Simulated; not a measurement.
Records of electronic-structure calculations.

Simulated STM of Ni(111)-(√3×√3)R30°-Sn surface alloy. The cell holds 12 atoms: 11 Ni and 1 Sn. Cell: a = 4.311 Å, b = 4.311 Å, c = 23.637 Å, α = 90.0°, β = 90.0°, γ = 60.0°. Vacuum lies along c. The calculation used plane-wave DFT, LDA, built-in PAW; Tersoff-Hamann images (and 1 further level or step), with cutoff 420 eV, 18×18×1 k-mesh, Fermi-Dirac occupations, smearing width 0.05 eV, collinear spin, surface Ni(111)-(√3×√3)R30°-Sn surface alloy, biases (-0.3, -1, -2, 0.3, 1, 2) V, heights (3.5) Å, PAW set soft 2, starting moments 0.7 0.7 0.7 0.7 0.7 0.7 0.7 0.7 0.7 0.7 0.7 0 μB in one of its runs. The work function is 4.74 eV and the filled states, sample bias -0.3 V, setpoint the mean density at 3.5 Å are corrugation 0.17 Å, highest over Sn. The filled states, sample bias -1 V, setpoint the mean density at 3.5 Å are corrugation 0.097 Å, highest over Sn, the filled states, sample bias -2 V, setpoint the mean density at 3.5 Å are corrugation 0.052 Å, highest over Sn and the empty states, sample bias +0.3 V, setpoint the mean density at 3.5 Å are corrugation 0.21 Å, highest over Sn. The empty states, sample bias +1 V, setpoint the mean density at 3.5 Å are corrugation 0.26 Å, highest over Sn and the empty states, sample bias +2 V, setpoint the mean density at 3.5 Å are corrugation 0.42 Å, highest over Sn. It took 4 runs, 9.3 min in all on 4 threads of Intel Xeon Platinum 8259CL at 2.50GHz (Skylake/Cascade Lake), shared host (the runs of this entry). The bright spots lie over Sn in the filled states and over Sn in the empty states, with corrugations from 0.052 to 0.42 Å. Between 3 and 5 Å the density falls as exp(−2κz) with κ from 1.13 to 1.30 Å⁻¹, so the current drops by a factor of 9.5 to 13 per ångström. The run is spin-polarised, with a total moment of 5.43 μB a cell (absolute 6.09). The program's warnings: moment headroom below auto and xc potential rough in thin density. The in-plane cell was held at the value typed in, not relaxed. Spin-orbit coupling is left out, which matters for the bands of elements this heavy.

[Hosts, paths, dates, database ids (printed as entryN), source tags and the programs' standing remarks are cut or masked in the printed files.]
